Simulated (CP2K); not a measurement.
**Near-edge X-ray absorption of dimethylsilane by TDDFT**

Where do the core excitations of dimethylsilane lie (C K edge), and which settings decide that?

Method: linear-response TDDFT with core-valence separation, all-electron GAPW, in CP2K 2026.2.

## 1. Starting point

Bond lengths: C1–Si2 1.850 Å, Si2–C3 1.850 Å, C1–H4 1.094 Å, C1–H5 1.094 Å, C1–H6 1.094 Å, Si2–H7 1.485 Å, Si2–H8 1.485 Å, C3–H9 1.094 Å, C3–H10 1.094 Å, C3–H11 1.094 Å. Angles: C1–Si2–C3 111.8°, C1–Si2–H7 109.4°, C1–Si2–H8 109.4°, C3–Si2–H7 109.4°, C3–Si2–H8 109.4°, H7–Si2–H8 107.5°, Si2–C1–H4 111.0°, Si2–C1–H5 111.1°, Si2–C1–H6 111.1°, H4–C1–H5 107.8°, H4–C1–H6 107.8°, H5–C1–H6 107.8°, Si2–C3–H9 111.0°, Si2–C3–H10 111.1°.

## 2. Geometry

The start structure is a rough guess, built from the bonding pattern.

Input file run.inp:

```
&GLOBAL
  PROJECT mol
  RUN_TYPE GEO_OPT
  PRINT_LEVEL LOW
  PREFERRED_DIAG_LIBRARY SCALAPACK
&END GLOBAL
&MOTION
  &GEO_OPT
    OPTIMIZER BFGS
    MAX_ITER 60
    MAX_FORCE 6.0E-4
    MAX_DR 6.0E-3
    RMS_DR 3.0E-3
  &END GEO_OPT
&END MOTION
&FORCE_EVAL
  &DFT
    BASIS_SET_FILE_NAME BASIS_MOLOPT_UZH
    POTENTIAL_FILE_NAME POTENTIAL_UZH
    CHARGE 0
    &MGRID
      CUTOFF 320
      REL_CUTOFF 40
    &END MGRID
    &SCF
      EPS_SCF 1.0E-6
      MAX_SCF 60
    &END SCF
    &XC
      &XC_FUNCTIONAL PBE
      &END XC_FUNCTIONAL
    &END XC
  &END DFT
  &SUBSYS
    &CELL
      ABC 12 12 12
      PERIODIC XYZ
    &END CELL
    &TOPOLOGY
      &CENTER_COORDINATES
      &END CENTER_COORDINATES
    &END TOPOLOGY
    &COORD
      C     1.445000    0.601800   -0.052700
      Si    0.113400   -0.626500    0.324600
      C    -1.547200   -0.036700   -0.240100
      H     2.420500    0.240300    0.286300
      H     1.252000    1.557800    0.443600
      H     1.514000    0.790900   -1.128300
      H     0.075300   -0.877300    1.787600
      H     0.430100   -1.915700   -0.340700
      H    -2.324300   -0.772200   -0.010800
      H    -1.820400    0.902200    0.251200
      H    -1.558300    0.135300   -1.320700
    &END COORD
    &KIND C
      BASIS_SET TZV2P-MOLOPT-PBE-GTH-q4
      POTENTIAL GTH-PBE-q4
    &END KIND
    &KIND Si
      BASIS_SET TZV2P-MOLOPT-PBE-GTH-q4
      POTENTIAL GTH-PBE-q4
    &END KIND
    &KIND H
      BASIS_SET TZV2P-MOLOPT-PBE-GTH-q1
      POTENTIAL GTH-PBE-q1
    &END KIND
  &END SUBSYS
&END FORCE_EVAL
```

Run with:

```sh
OMP_NUM_THREADS=2 cp2k.psmp -i run.inp -o run.out
```

Numbers of over 12 decimals in the logs are rounded to 6 here.

The log of the run:

```text
 [... set-up and first SCF ...]
    12 DIIS/Diag.  0.12E-05    2.1     0.00000088       -20.0658970730 -1.59E-11
  *** SCF run converged in    12 steps ***
  Electronic density on regular grids:        -20.0000000001       -0.0000000001
  Core density on regular grids:               19.9999999980       -0.0000000020
  Total charge density on r-space grids:       -0.0000000021
  Total charge density g-space grids:          -0.0000000021
  Overlap energy of the core charge distribution:               1.74116e-06
[...]
Total charge density on r-space grids:       -0.0000000020
  Total charge density g-space grids:          -0.0000000020
  Overlap energy of the core charge distribution:               1.52068e-06
  Self energy of the core charge distribution:                -48.172256
  Core Hamiltonian energy:                                     14.531097
  Hartree energy:                                              21.129721
  Exchange-correlation energy:                                 -7.555101
  Total energy:                                               -20.066536
 ENERGY| Total FORCE_EVAL ( QS ) energy [hartree]            -20.066536
```

It took 2.4 min on 2 threads of Intel Xeon Platinum 8259CL at 2.50GHz (Skylake/Cascade Lake), shared host; peak memory 0.99 GiB; 3.9 min of CPU time.

The optimisation converged. Bond lengths (Å): C1–Si2 1.876, Si2–C3 1.877, C–H 1.099, Si–H 1.496.

## 3. C K edge, PBEh(45%), aug-pc-1

One atom of each bonding pattern is excited: C1 (bonded to Si and 3 H), counted 2 times.

Input file run.inp:

```
&GLOBAL
  PROJECT mol
  RUN_TYPE ENERGY
  PRINT_LEVEL LOW
  PREFERRED_DIAG_LIBRARY SCALAPACK
&END GLOBAL
&FORCE_EVAL
  &DFT
    BASIS_SET_FILE_NAME EMSL_BASIS_SETS
    POTENTIAL_FILE_NAME POTENTIAL
    AUTO_BASIS RI_XAS MEDIUM
    CHARGE 0
    &MGRID
      CUTOFF 300
      REL_CUTOFF 50
      NGRIDS 5
    &END MGRID
    &QS
      METHOD GAPW
    &END QS
    &POISSON
      PERIODIC NONE
      PSOLVER WAVELET
    &END POISSON
    &SCF
      SCF_GUESS ATOMIC
      EPS_SCF 1.0E-07
      MAX_SCF 60
    &END SCF
    &XC
      &XC_FUNCTIONAL
        &HYB_GGA_XC_PBEH
          _BETA 0.45
        &END HYB_GGA_XC_PBEH
      &END XC_FUNCTIONAL
      &HF
        FRACTION 0.45
        &MEMORY
          MAX_MEMORY 3600
        &END MEMORY
      &END HF
    &END XC
    &XAS_TDP
      &DONOR_STATES
        DEFINE_EXCITED BY_INDEX
        ATOM_LIST 1
        STATE_TYPES 1s
        N_SEARCH 7
        LOCALIZE
      &END DONOR_STATES
      TAMM_DANCOFF T
      N_EXCITED 30
      GRID C 150 200
      &KERNEL
        RI_REGION 3
        &XC_FUNCTIONAL
          &HYB_GGA_XC_PBEH
            _BETA 0.45
          &END HYB_GGA_XC_PBEH
        &END XC_FUNCTIONAL
        &EXACT_EXCHANGE
          FRACTION 0.45
        &END EXACT_EXCHANGE
      &END KERNEL
    &END XAS_TDP
    &LOCALIZE
    &END LOCALIZE
  &END DFT
  &SUBSYS
    &CELL
      ABC 13 13 13
      PERIODIC NONE
    &END CELL
    &TOPOLOGY
      &CENTER_COORDINATES
      &END CENTER_COORDINATES
    &END TOPOLOGY
    &COORD
      C     1.462417    0.609872   -0.054427
      Si    0.115348   -0.638337    0.330823
      C    -1.567059   -0.036800   -0.243738
      H     2.445509    0.254071    0.283785
      H     1.263454    1.569515    0.444016
      H     1.527064    0.799431   -1.135371
      H     0.078501   -0.894030    1.804618
      H     0.435419   -1.939652   -0.334344
      H    -2.353125   -0.769996   -0.016625
      H    -1.835216    0.908072    0.250378
      H    -1.572312    0.137854   -1.329116
    &END COORD
    &KIND C
      BASIS_SET aug-pc-1
      POTENTIAL ALL
    &END KIND
    &KIND Si
      BASIS_SET aug-pc-1
      POTENTIAL ALL
    &END KIND
    &KIND H
      BASIS_SET aug-pc-1
      POTENTIAL ALL
    &END KIND
  &END SUBSYS
&END FORCE_EVAL
```

The log of the run:

```text
[banner, memory and clock lines left out]
 [... set-up lines ...]
 [... banner ...]
 TOTAL NUMBERS AND MAXIMUM NUMBERS
  Total number of            - Atomic kinds:                                   3
                             - Atoms:                                         11
                             - Shell sets:                                    64
                             - Shells:                                        69
                             - Primitive Cartesian functions:                109
                             - Cartesian basis functions:                    151
                             - Spherical basis functions:                    145
  Maximum angular momentum of the orbital basis functions:                     2
 SCF PARAMETERS         Density guess:                                    ATOMIC
                        max_scf:                                              60
                        max_scf_history:                                       0
                        max_diis:                                              4
                        eps_scf:                                        1.00E-07
                        eps_scf_history:                                0.00E+00
                        eps_diis:                                       1.00E-01
                        eps_eigval:                                     1.00E-05
                        level_shift [a.u.]:                             0.000000
                        Mixing method:                           DIRECT_P_MIXING
                        No outer SCF
 Extrapolation method: initial_guess
 Number of electrons:                                                         34
 Number of occupied orbitals:                                                 17
 Number of molecular orbitals:                                                17
 Number of orbital functions:                                                145
 Number of independent orbital functions:                                    145
 SCF WAVEFUNCTION OPTIMIZATION
  Step     Update method      Time    Convergence         Total energy    Change
     1 P_Mix/Diag. 0.40E+00   14.5     0.39222504      -370.7501616249 -3.71E+02
     2 P_Mix/Diag. 0.40E+00    4.9     0.23002560      -370.4707772105  2.79E-01
     3 P_Mix/Diag. 0.40E+00    4.5     0.13636338      -370.3718596608  9.89E-02
     4 P_Mix/Diag. 0.40E+00    4.8     0.08328086      -370.3401020056  3.18E-02
     5 DIIS/Diag.  0.46E-02    4.5     0.05849476      -370.3313205419  8.78E-03
     6 DIIS/Diag.  0.15E-02    4.9     0.00374884      -370.3333052996 -1.98E-03
     7 DIIS/Diag.  0.31E-02    4.6     0.00781161      -370.3332880105  1.73E-05
     8 DIIS/Diag.  0.41E-03    4.3     0.00017141      -370.3333105391 -2.25E-05
     9 DIIS/Diag.  0.83E-04    4.4     0.00008954      -370.3333107011 -1.62E-07
    10 DIIS/Diag.  0.71E-05    4.4     0.00000869      -370.3333107153 -1.42E-08
    11 DIIS/Diag.  0.21E-05    4.1     0.00000204      -370.3333107154 -1.47E-10
    12 DIIS/Diag.  0.45E-06    4.1     0.00000052      -370.3333107154 -8.87E-12
    13 DIIS/Diag.  0.19E-06    4.2     0.00000009      -370.3333107154 -2.84E-13
  *** SCF run converged in    13 steps ***
  Electronic density on regular grids:        -24.1011621672        9.8988378328
  Core density on regular grids:               34.0000000000       -0.0000000000
  Hard and soft densities (Lebedev):         -175.9702594417     -166.0714220777
  Total Rho_soft + Rho1_hard - Rho1_soft      -33.9999995312
  Total charge density (r-space):               0.0000004688
  Total Rho_soft + Rho0_soft (g-space):         0.0000001362
  Overlap energy of the core charge distribution:               4.2094e-06
  Self energy of the core charge distribution:               -195.169692
  Core Hamiltonian energy:                                   -172.609997
  Hartree energy:                                              59.775883
  Exchange-correlation energy:                                 -6.354339
  Hartree-Fock Exchange energy:                               -15.098971
  GAPW| Exc from hard and soft atomic rho1:                   -13.125416
  GAPW| local Eh = 1 center integrals:                        -27.750784
  Total energy:                                              -370.333311
  !===========================================================================!
  !                              XAS TDP                                      !
  !    Starting TDDFPT driven X-rays absorption spectroscopy calculations     !
  !===========================================================================!
  # Create and initialize the XAS_TDP environment
 LOCALIZE| The spread relative to a set of orbitals is computed
 LOCALIZE| Orbitals to be localized: Those with index between          1 and        7
 LOCALIZE| Spread defined by the Berry phase operator
 LOCALIZE| Optimal unitary transformation generated by Jacobi algorithm
  XAS_TDP| Reference calculation: Restricted Closed-Shell Kohn-Sham
  XAS_TDP| Tamm-Dancoff Approximation (TDA): On
  XAS_TDP| Transition Dipole Representation: VELOCITY
  XAS_TDP| EPS_PGF_XAS: 1.0E-05 (= EPS_PGF_ORB)
  XAS_TDP| EPS_FILTER: 1.0E-10
  XAS_TDP| Radial Grid(s) Info: Kind,  na,  nr
                                   C, 150, 200
  XAS_TDP| RI Region's Radius:  3.00 Ang
  XAS_TDP| XC Kernel Functional(s) used for the kernel:
 [... set-up lines ...]
  XAS_TDP| Exact Exchange Kernel: Yes
  EXACT_EXCHANGE| Scale: 0.450
  EXACT_EXCHANGE| Potential : Coulomb
  EXACT_EXCHANGE| EPS_SCREENING: 1.0E-08
  XAS_TDP| Overlap matrix occupation:  1.00
  # Localizing core orbitals for better identification
    Spread Functional     sum_in -w_i ln(|z_in|^2)    sum_in w_i(1-|z_in|^2)
                          sum_in w_i(1-|z_in|^2)/n
    Initial Spread (Berry) :                 2.0390133078        2.0295360230
                                             0.2899337176
    Localization by iterative Jacobi rotation
    Localization  for spin   1 converged in   1496 iterations
    Spread Functional     sum_in -w_i ln(|z_in|^2)    sum_in w_i(1-|z_in|^2)
                          sum_in w_i(1-|z_in|^2)/n
    Total Spread (Berry) :                   1.3900096068        1.3859960886
                                             0.1979994412
  # Diagonalize localized MOs wrt the KS matrix in the subspace of each excited
    atom for better donor state identification.
  # Assign the relevant subset of the    7  lowest energy MOs to excited atoms
                    Associated    Associated        Distance to   MO spread (Ang^2)
  Spin  MO index    atom index     atom kind    MO center (Ang)   -w_i ln(|z_ij|^2)
     1         3             1             C          4.467E-05           2.773E-02
  # Integrating the xc kernel on the atomic grids ...
      Excited atom, natoms in RI_REGION:
                 1                    7
  # Computing the RI 3-center Coulomb integrals ...
  # Computing the RI 3-center Exchange integrals for batch    1(/   1) of 1 atoms of kind: C
  # Start of calculations for donor state of type 1s for atom   1 of kind C
    The following localized MO(s) have been associated with the donor state(s)
    based on the overlap with the components of a minimal STO basis:
                                             Spin   MO index     overlap(sum)
                                                1          3          0.99609
    The next best overlap for spin 1 is 0.00000 for MO with index    1
    Mulliken population analysis retricted to the associated MO(s) yields:
                                                  Spin  MO index     charge
                                                     1         3      0.996
    Calculations done:
    First singlet XAS excitation energy (eV):                282.981317
  !===========================================================================!
  !     End of TDDFPT driven X-rays absorption spectroscopy calculations      !
  !===========================================================================!
 ENERGY| Total FORCE_EVAL ( QS ) energy [hartree]           -370.333311
```

Elapsed: 78 s, on 2 threads; peak memory 1.5 GiB; 2.1 min of CPU time.

145 basis functions. The leading line of an atom is its first one with 35 % of the strongest within 2.5 eV of its lowest line over the strength cut. The first lines with a strength over 0.0015, states within 0.01 eV together:

```csv
atom,energy (eV),states,"strength, one atom"
"C1 (bonded to Si and 3 H), 2 alike",282.98,1,0.0016
,283.73,1,0.0146
,283.83,1,0.0189
,284.00,1,0.0072
,284.47,1,0.0108
,284.54,1,0.0068
,284.81,1,0.0029
```

On this uncorrected scale the thresholds (GW2X ionisation energy less its shift, from the run below) lie at C1 285.1 eV; lines above them are discretised continuum.

Broadened with Gaussians of full width 0.5 eV, alike atoms added (oscillator strength per eV; rows of zeros left out):

```csv
E (eV),sum
282.75,0.003
283.00,0.006
283.25,0.009
283.50,0.053
283.75,0.133
284.00,0.109
284.25,0.062
284.50,0.074
284.75,0.059
285.00,0.044
285.25,0.028
285.50,0.040
285.75,0.089
286.00,0.109
286.25,0.075
286.50,0.023
286.75,0.005
287.00,0.008
287.25,0.017
287.50,0.023
287.75,0.018
288.00,0.007
288.25,0.005
288.50,0.014
```

## 4. GW2X correction, C K edge

Changed: GW2X switched on. The orbitals of the earlier run with this functional and basis are copied in, so most of the SCF is skipped.

Changes to run.inp since step 3:

```diff
@@ -25,3 +25,3 @@
     &SCF
-      SCF_GUESS ATOMIC
+      SCF_GUESS RESTART
       EPS_SCF 1.0E-07
@@ -64,2 +64,4 @@
       &END KERNEL
+      &GW2X
+      &END GW2X
     &END XAS_TDP
```

The log of the run:

```text
 [... SCF ...]
 Total energy:                                              -370.333311
 [...]
  # Start of calculations for donor state of type 1s for atom   1 of kind C
    The following localized MO(s) have been associated with the donor state(s)
    based on the overlap with the components of a minimal STO basis:
                                             Spin   MO index     overlap(sum)
                                                1          3          0.99609
    The next best overlap for spin 1 is 0.00000 for MO with index    1
    Mulliken population analysis retricted to the associated MO(s) yields:
                                                  Spin  MO index     charge
                                                     1         3      0.996
    - GW2X correction for donor MO with spin  1 and MO index    3:
                             iteration                convergence (eV)
                                     1                       11.568277
                                     2                        1.644941
                                     3                        0.015184
                                     4                        0.000001
      Final GW2X shift for this donor MO (eV):   5.812789
    Calculations done:
    First singlet XAS excitation energy (eV):                288.794111
    Ionization potentials for XPS (GW2X):                    290.911725
  !===========================================================================!
  !     End of TDDFPT driven X-rays absorption spectroscopy calculations      !
  !===========================================================================!
 ENERGY| Total FORCE_EVAL ( QS ) energy [hartree]           -369.307854
```

The job ended after 26 s (2 threads; peak memory 1.5 GiB; 42 s of CPU time).

The closing ENERGY line (-369.308 Ha) differs from the SCF total energy (-370.333 Ha); it is printed after the GW2X step and isn't used here.

Against PBEh(45%) in aug-pc-1, the leading line moves by +5.81 eV, to 289.54 eV.

```csv
atom,GW2X shift (eV),core ionisation energy (eV),leading line (eV),term value (eV)
C1,5.81,290.91,289.54,1.37
```

## 5. Another functional, C K edge

Changed: functional from PBEh(45%) to PBE0.

Changes to run.inp since step 3:

```diff
@@ -32,3 +32,2 @@
         &HYB_GGA_XC_PBEH
-          _BETA 0.45
         &END HYB_GGA_XC_PBEH
@@ -36,3 +35,3 @@
       &HF
-        FRACTION 0.45
+        FRACTION 0.25
         &MEMORY
@@ -57,3 +56,2 @@
           &HYB_GGA_XC_PBEH
-            _BETA 0.45
           &END HYB_GGA_XC_PBEH
@@ -61,3 +59,3 @@
         &EXACT_EXCHANGE
-          FRACTION 0.45
+          FRACTION 0.25
         &END EXACT_EXCHANGE
```

The log of the run:

```text
 [... SCF ...]
 Total energy:                                              -370.291941
 [...]
  # Start of calculations for donor state of type 1s for atom   1 of kind C
    The following localized MO(s) have been associated with the donor state(s)
    based on the overlap with the components of a minimal STO basis:
                                             Spin   MO index     overlap(sum)
                                                1          3          0.99559
    The next best overlap for spin 1 is 0.00000 for MO with index    1
    Mulliken population analysis retricted to the associated MO(s) yields:
                                                  Spin  MO index     charge
                                                     1         3      0.996
    Calculations done:
    First singlet XAS excitation energy (eV):                276.531225
  !===========================================================================!
  !     End of TDDFPT driven X-rays absorption spectroscopy calculations      !
  !===========================================================================!
 ENERGY| Total FORCE_EVAL ( QS ) energy [hartree]           -370.291941
```

Run time: 76 s. Hardware: 2 threads; peak memory 1.5 GiB; 2.1 min of CPU time.

Against PBEh(45%) in aug-pc-1, the leading line moves by -6.39 eV, to 277.34 eV; the strength of C1's goes from 0.0146 to 0.0037, so the two may not be the same state. The next line of C1 over the strength cut lies 0.02 eV higher, against 0.10.

[end of part 1 of 2]

[Banner, clock and machine lines of the logs are left out without a mark of their own.]

[Logs are printed without paths, hosts, clocks, repeated set-up lines and the standing remarks that a program may print on its own settings, such as how far it seeks lower states.]

[Hosts, paths, dates, database ids (printed as entryN), source tags and the programs' standing remarks are cut or masked in the printed files.]
